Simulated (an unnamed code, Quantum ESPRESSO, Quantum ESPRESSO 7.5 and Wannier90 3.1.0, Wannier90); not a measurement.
**Ballistic channels from Wannier functions: straight Bi chain, spacing 2.90 Å**

Wanted: localised orbitals and the quantum conductance of this wire: straight Bi chain, spacing 2.90 Å.

Method: plane-wave DFT, PBE, GBRV ultrasoft pseudopotentials (cross-check by the unnamed code with PAW datasets), in Quantum ESPRESSO 7.5 and Wannier90 3.1.0.

### Step 1. The structure

The cell holds 1 atom: 1 Bi. Its edges and angles: a = 8.000 Å, b = 8.000 Å, c = 2.900 Å, α = 90.0°, β = 90.0°, γ = 90.0°. Vacuum lies along a and b. The structure's axis is c.

### Step 2. Ground state

Contents of scf.in:

```
&control
  prefix = 'scf'
  outdir = './out'
  pseudo_dir = './pseudo'
  calculation = 'scf'
  tprnfor = .true.
/
&system
  ibrav = 0
  nat = 1
  ntyp = 1
  ecutwfc = 34
  ecutrho = 170
  occupations = 'smearing'
  smearing = 'mv'
  degauss = 0.005
/
&electrons
  conv_thr = 1e-07
  mixing_beta = 0.4
  electron_maxstep = 120
  mixing_mode = 'local-TF'
/
ATOMIC_SPECIES
  Bi  208.9804  bi_pbe_v1.uspp.F.UPF
CELL_PARAMETERS angstrom
  8.00000000000000 0.00000000000000 0.00000000000000
  0.00000000000000 8.00000000000000 0.00000000000000
  0.00000000000000 0.00000000000000 2.90000000000000
ATOMIC_POSITIONS crystal
  Bi  0.000000000000 0.000000000000 0.000000000000
K_POINTS automatic
  1 1 24 0 0 0
```

On the command line:

```sh
OMP_NUM_THREADS=1 mpirun -n 2 pw.x -nk 2 -in scf.in > scf.out
```

Output:

```text
Program PWSCF v.7.5 starts
[citation notice left out]

     Parallel version (MPI & OpenMP), running on       2 processor cores
     Number of MPI processes:                 2
     Threads/MPI process:                     1

     MPI processes distributed on     1 nodes
[...]
Current dimensions of program PWSCF are:
     Max number of different atomic species (ntypx) = 10
     Max number of k-points (npk) =  40000
     Max angular momentum in pseudopotentials (lmaxx) =  4
     Message from routine setup:
     using ibrav=0 with symmetry is DISCOURAGED, use correct ibrav instead

     K-points division:     npool     =       2
     Subspace diagonalization in iterative solution of the eigenvalue problem:
     a serial algorithm will be used

     G-vector sticks info
     --------------------
     sticks:   dense  smooth     PW     G-vecs:    dense   smooth      PW
     Sum        3093    2469    749                46883    33537    5551

     Using Slab Decomposition

     bravais-lattice index     =            0
     lattice parameter (alat)  =      15.1178  a.u.
     unit-cell volume          =    1252.4909 (a.u.)^3
     number of atoms/cell      =            1
     number of atomic types    =            1
     number of electrons       =        15.00
     number of Kohn-Sham states=           12
     kinetic-energy cutoff     =      34.0000  Ry
     charge density cutoff     =     170.0000  Ry
     scf convergence threshold =      1.0E-07
     mixing beta               =       0.4000
     number of iterations used =            8  local-TF  mixing
     Exchange-correlation= SLA  PW   PBE  PBE
                           (   1   4   3   4   0   0   0)

     celldm(1)=  15.117809  celldm(2)=   0.000000  celldm(3)=   0.000000
     celldm(4)=   0.000000  celldm(5)=   0.000000  celldm(6)=   0.000000

     crystal axes: (cart. coord. in units of alat)
               a(1) = (   1.000000   0.000000   0.000000 )
               a(2) = (   0.000000   1.000000   0.000000 )
               a(3) = (   0.000000   0.000000   0.362500 )

     reciprocal axes: (cart. coord. in units 2 pi/alat)
               b(1) = (  1.000000  0.000000  0.000000 )
               b(2) = (  0.000000  1.000000  0.000000 )
               b(3) = (  0.000000  0.000000  2.758621 )

     PseudoPot. # 1 for Bi read from file:
     ./pseudo/bi_pbe_v1.uspp.F.UPF
     Pseudo is Ultrasoft + core correction, Zval = 15.0
     Generated by new atomic code, or converted to UPF format
     Using radial grid of  899 points,  6 beta functions with:
                l(1) =   0
                l(2) =   0
                l(3) =   1
                l(4) =   1
                l(5) =   2
                l(6) =   2
     Q(r) pseudized with  6 coefficients,  rinner =    1.000   1.000   1.000
                                                       1.000   1.000

     atomic species   valence    mass     pseudopotential
     Bi               15.00   208.98040     Bi( 1.00)

     16 Sym. Ops., with inversion, found

   Cartesian axes

     site n.     atom                  positions (alat units)
         1        Bi     tau(   1) = (   0.0000000   0.0000000   0.0000000  )

     number of k points=    13  Marzari-Vanderbilt smearing, width (Ry)=  0.0050
                       cart. coord. in units 2pi/alat
        k(    1) = (   0.0000000   0.0000000   0.0000000), wk =   0.0833333
        k(    2) = (   0.0000000   0.0000000   0.1149425), wk =   0.1666667
        k(    3) = (   0.0000000   0.0000000   0.2298851), wk =   0.1666667
        k(    4) = (   0.0000000   0.0000000   0.3448276), wk =   0.1666667
        k(    5) = (   0.0000000   0.0000000   0.4597701), wk =   0.1666667
        k(    6) = (   0.0000000   0.0000000   0.5747126), wk =   0.1666667
        k(    7) = (   0.0000000   0.0000000   0.6896552), wk =   0.1666667
        k(    8) = (   0.0000000   0.0000000   0.8045977), wk =   0.1666667
        k(    9) = (   0.0000000   0.0000000   0.9195402), wk =   0.1666667
        k(   10) = (   0.0000000   0.0000000   1.0344828), wk =   0.1666667
[...]
k(   13) = (   0.0000000   0.0000000  -1.3793103), wk =   0.0833333

     Dense  grid:    46883 G-vectors     FFT dimensions: (  64,  64,  24)

     Smooth grid:    33537 G-vectors     FFT dimensions: (  60,  60,  24)

     Estimated max dynamical RAM per process >     101.73 MB

     Estimated total dynamical RAM >     192.02 MB

     Check: negative core charge=   -0.000003

     Initial potential from superposition of free atoms

     starting charge      14.0000, renormalised to      15.0000

     negative rho (up, down):  3.982E-02 0.000E+00
     Starting wfcs are    9 randomized atomic wfcs +    3 random wfcs

     total cpu time spent up to now is        0.5 secs

     per-process dynamical memory:    32.0 Mb

     Self-consistent Calculation

     iteration #  1     ecut=    34.00 Ry     beta= 0.40
     Davidson diagonalization with overlap
     ethr =  1.00E-02,  avg # of iterations =  7.0

     negative rho (up, down):  6.782E-02 0.000E+00

     total cpu time spent up to now is        1.6 secs

     total energy              =    -185.39931577 Ry
     estimated scf accuracy    <       0.82734929 Ry

     iteration #  2     ecut=    34.00 Ry     beta= 0.40
[...]
negative rho (up, down):  1.681E-01 0.000E+00

[...]
total energy              =    -185.09339084 Ry
     estimated scf accuracy    <       0.49303367 Ry

     iteration #  3     ecut=    34.00 Ry     beta= 0.40
[...]
negative rho (up, down):  1.465E-01 0.000E+00

[...]
total energy              =    -185.19516920 Ry
     estimated scf accuracy    <       0.02750216 Ry

     iteration #  4     ecut=    34.00 Ry     beta= 0.40
[...]
negative rho (up, down):  1.032E-01 0.000E+00

[...]
total energy              =    -185.18791022 Ry
     estimated scf accuracy    <       0.01244226 Ry

     iteration #  5     ecut=    34.00 Ry     beta= 0.40
[...]
negative rho (up, down):  9.755E-02 0.000E+00

[...]
total energy              =    -185.18858908 Ry
     estimated scf accuracy    <       0.00409686 Ry

     iteration #  6     ecut=    34.00 Ry     beta= 0.40
[...]
negative rho (up, down):  4.578E-02 0.000E+00

[...]
total energy              =    -185.18613203 Ry
     estimated scf accuracy    <       0.00236190 Ry

     iteration #  7     ecut=    34.00 Ry     beta= 0.40
[...]
c_bands:  1 eigenvalues not converged
[...]
negative rho (up, down):  3.963E-02 0.000E+00

[...]
total energy              =    -185.18613684 Ry
     estimated scf accuracy    <       0.00010243 Ry

     iteration #  8     ecut=    34.00 Ry     beta= 0.40
[...]
negative rho (up, down):  3.849E-02 0.000E+00

[...]
total energy              =    -185.18615977 Ry
     estimated scf accuracy    <       0.00001631 Ry

     iteration #  9     ecut=    34.00 Ry     beta= 0.40
[...]
negative rho (up, down):  3.844E-02 0.000E+00

[...]
total energy              =    -185.18616759 Ry
     estimated scf accuracy    <       0.00000197 Ry

     iteration # 10     ecut=    34.00 Ry     beta= 0.40
[...]
negative rho (up, down):  3.840E-02 0.000E+00

[...]
total energy              =    -185.18616416 Ry
     estimated scf accuracy    <       0.00000587 Ry

     iteration # 11     ecut=    34.00 Ry     beta= 0.40
[...]
negative rho (up, down):  3.845E-02 0.000E+00

[...]
End of self-consistent calculation

          k = 0.0000 0.0000 0.0000 (  4167 PWs)   bands (ev):

   -24.9436 -24.4399 -24.4397 -24.3204 -24.3204 -13.5387  -3.3538  -3.3538
     1.1042   2.5754   3.7513   4.1157

          k = 0.0000 0.0000 0.1149 (  4159 PWs)   bands (ev):

   -24.9303 -24.4394 -24.4392 -24.3253 -24.3253 -13.5081  -3.3184  -3.3184
     1.1342   2.6057   3.7806   4.1471

          k = 0.0000 0.0000 0.2299 (  4139 PWs)   bands (ev):

   -24.8913 -24.4379 -24.4376 -24.3394 -24.3394 -13.4161  -3.2128  -3.2128
     1.2240   2.6965   3.8688   4.2410

          k = 0.0000 0.0000 0.3448 (  4178 PWs)   bands (ev):

   -24.8291 -24.4356 -24.4353 -24.3619 -24.3619 -13.2619  -3.0390  -3.0390
     1.3722   2.8479   3.7266   4.0155

          k = 0.0000 0.0000 0.4598 (  4178 PWs)   bands (ev):

   -24.7478 -24.4325 -24.4322 -24.3909 -24.3909 -13.0450  -2.8005  -2.8005
     1.5646   2.3892   3.0599   4.2211

          k = 0.0000 0.0000 0.5747 (  4190 PWs)   bands (ev):

   -24.6526 -24.4288 -24.4286 -24.4246 -24.4246 -12.7647  -2.5020  -2.5020
     0.9714   1.8972   3.3323   4.4854

[...]
the Fermi energy is    -1.7732 ev

!    total energy              =    -185.18616555 Ry
     estimated scf accuracy    <       0.00000010 Ry
     smearing contrib. (-TS)   =      -0.00025563 Ry
     internal energy E=F+TS    =    -185.18590992 Ry

     The total energy is F=E-TS. E is the sum of the following terms:
     one-electron contribution =    -179.21564828 Ry
     hartree contribution      =      92.35092396 Ry
     xc contribution           =     -64.51221690 Ry
     ewald contribution        =     -33.80896870 Ry

     convergence has been achieved in  11 iterations

     negative rho (up, down):  3.845E-02 0.000E+00

     Forces acting on atoms (cartesian axes, Ry/au):

     atom    1 type  1   force =     0.00000000    0.00000000    0.00000000

     Total force =     0.000000     Total SCF correction =     0.000000

[...]
=------------------------------------------------------------------------------=
   JOB DONE.
=------------------------------------------------------------------------------=
```

The job ended after 11 s (2 MPI ranks of Arm Neoverse V1, shared host; peak memory 0.22 GiB; 22 s of CPU time).

Read from the output:

- free energy: -2519.5861 eV
- Fermi energy: -1.773 eV

The program's own clock; routines nest. Time by routine:

| routine | wall time (s) | calls |
| --- | --- | --- |
| PWSCF | 10.3 | 1 |
| electrons | 9.61 | 1 |
| c_bands | 5 | 11 |
| cegterg | 4.71 | 77 |
| h_psi | 4.03 | 406 |
| fftw | 4 | 6470 |
| vloc_psi | 3.79 | 406 |
| sum_band | 1.68 | 11 |
| mix_rho | 1.64 | 11 |
| newd | 0.95 | 12 |
| ffts | 0.95 | 975 |
| init_run | 0.45 | 1 |
| v_of_rho | 0.42 | 12 |
| fft | 0.22 | 165 |

The run needed 11 iterations to bring the estimated error under 1e-07 Ry.

### Step 3. Full uniform mesh without symmetry

Wannier90 needs the states on a whole uniform mesh, listed point by point, without symmetry.

Contents of nscf.in:

```
&control
  prefix = 'nscf'
  outdir = './out'
  pseudo_dir = './pseudo'
  calculation = 'nscf'
/
&system
  ibrav = 0
  nat = 1
  ntyp = 1
  ecutwfc = 34
  ecutrho = 170
  occupations = 'smearing'
  smearing = 'mv'
  degauss = 0.005
  nosym = .true.
  noinv = .true.
  nbnd = 17
/
&electrons
  conv_thr = 1e-09
  mixing_beta = 0.4
  electron_maxstep = 120
  mixing_mode = 'local-TF'
  diago_full_acc = .true.
/
ATOMIC_SPECIES
  Bi  208.9804  bi_pbe_v1.uspp.F.UPF
CELL_PARAMETERS angstrom
  8.00000000000000 0.00000000000000 0.00000000000000
  0.00000000000000 8.00000000000000 0.00000000000000
  0.00000000000000 0.00000000000000 2.90000000000000
ATOMIC_POSITIONS crystal
  Bi  0.000000000000 0.000000000000 0.000000000000
K_POINTS crystal
12
  0.0000000000 0.0000000000 0.0000000000 0.0833333333
  0.0000000000 0.0000000000 0.0833333333 0.0833333333
  0.0000000000 0.0000000000 0.1666666667 0.0833333333
  0.0000000000 0.0000000000 0.2500000000 0.0833333333
  0.0000000000 0.0000000000 0.3333333333 0.0833333333
  0.0000000000 0.0000000000 0.4166666667 0.0833333333
  0.0000000000 0.0000000000 0.5000000000 0.0833333333
  0.0000000000 0.0000000000 0.5833333333 0.0833333333
  0.0000000000 0.0000000000 0.6666666667 0.0833333333
  0.0000000000 0.0000000000 0.7500000000 0.0833333333
  0.0000000000 0.0000000000 0.8333333333 0.0833333333
  0.0000000000 0.0000000000 0.9166666667 0.0833333333
```

On the command line:

```sh
cp -r out/scf.save out/nscf.save
cp out/scf.xml out/nscf.xml
OMP_NUM_THREADS=1 mpirun -n 2 pw.x -nk 1 -in nscf.in > nscf.out
```

Output:

```text
[banner, memory and clock lines left out]
Program PWSCF v.7.5 starts
[citation notice left out]

[...]
bravais-lattice index     =            0
     lattice parameter (alat)  =      15.1178  a.u.
     unit-cell volume          =    1252.4909 (a.u.)^3
     number of atoms/cell      =            1
     number of atomic types    =            1
     number of electrons       =        15.00
     number of Kohn-Sham states=           17
     kinetic-energy cutoff     =      34.0000  Ry
     charge density cutoff     =     170.0000  Ry
     Exchange-correlation= SLA  PW   PBE  PBE
                           (   1   4   3   4   0   0   0)

[...]
PseudoPot. # 1 for Bi read from file:
     ./pseudo/bi_pbe_v1.uspp.F.UPF
     Pseudo is Ultrasoft + core correction, Zval = 15.0
     Generated by new atomic code, or converted to UPF format
     Using radial grid of  899 points,  6 beta functions with:
                l(1) =   0
                l(2) =   0
                l(3) =   1
                l(4) =   1
                l(5) =   2
                l(6) =   2
     Q(r) pseudized with  6 coefficients,  rinner =    1.000   1.000   1.000
                                                       1.000   1.000

     atomic species   valence    mass     pseudopotential
     Bi               15.00   208.98040     Bi( 1.00)

     No symmetry found

[...]
number of k points=    12  Marzari-Vanderbilt smearing, width (Ry)=  0.0050
[...]
Dense  grid:    46883 G-vectors     FFT dimensions: (  64,  64,  24)

     Smooth grid:    33537 G-vectors     FFT dimensions: (  60,  60,  24)

     Check: negative core charge=   -0.000003

     The potential is recalculated from file :
     ./out/nscf.save/charge-density

     negative rho (up, down):  3.845E-02 0.000E+00
     Starting wfcs are    9 randomized atomic wfcs +    8 random wfcs

     Band Structure Calculation
     Davidson diagonalization with overlap

     ethr =  6.67E-12,  avg # of iterations = 54.2

     End of band structure calculation

          k = 0.0000 0.0000 0.0000 (  4167 PWs)   bands (ev):

   -24.9398 -24.4365 -24.4363 -24.3167 -24.3167 -13.5353  -3.3512  -3.3512
     1.1066   2.5782   3.7529   4.1183   4.1183   4.4998   6.5544   6.7756
     6.7756

          k = 0.0000 0.0000 0.2299 (  4139 PWs)   bands (ev):

   -24.8874 -24.4345 -24.4342 -24.3357 -24.3357 -13.4126  -3.2102  -3.2102
     1.2264   2.6993   3.8703   4.2435   4.2435   4.6066   5.0461   6.9008
     6.9008

[...]
the Fermi energy is    -2.1158 ev
     (compare with:    -1.7732 eV, computed in scf)

[...]
```

Run time: 8.3 s. Hardware: 2 MPI ranks; peak memory 0.11 GiB.

Numbers from this step:

| Item | Value |
| --- | --- |
| Fermi energy | -2.116 eV |

The program's own clock; routines nest. Time by routine:

| routine | wall time (s) | calls |
| --- | --- | --- |
| PWSCF | 7.83 | 1 |
| electrons | 7.54 | 1 |
| c_bands | 7.54 | 1 |
| cegterg | 7.31 | 39 |
| h_psi | 5.81 | 702 |
| vloc_psi | 5.52 | 702 |
| fftw | 5.1 | 13058 |
| cdiaghg | 0.21 | 663 |
| init_run | 0.19 | 1 |
| h_psi:calbec | 0.14 | 702 |
| calbec | 0.14 | 702 |
| s_psi | 0.12 | 702 |
| add_vuspsi | 0.12 | 702 |
| hinit0 | 0.07 | 1 |

[end of part 1 of 5]

[Logs are printed without paths, hosts, clocks, repeated set-up lines and the standing remarks that a program may print on its own settings, such as how far it seeks lower states.]

[Hosts, paths, dates, database ids (printed as entryN), source tags and the programs' standing remarks are cut or masked in the printed files.]

[Maps of the electrostatic potential energy from the unnamed code leave out the sawtooth potential of an applied field or a dipole correction, so their vacuum need not be flat; planar profiles and work functions include it.]
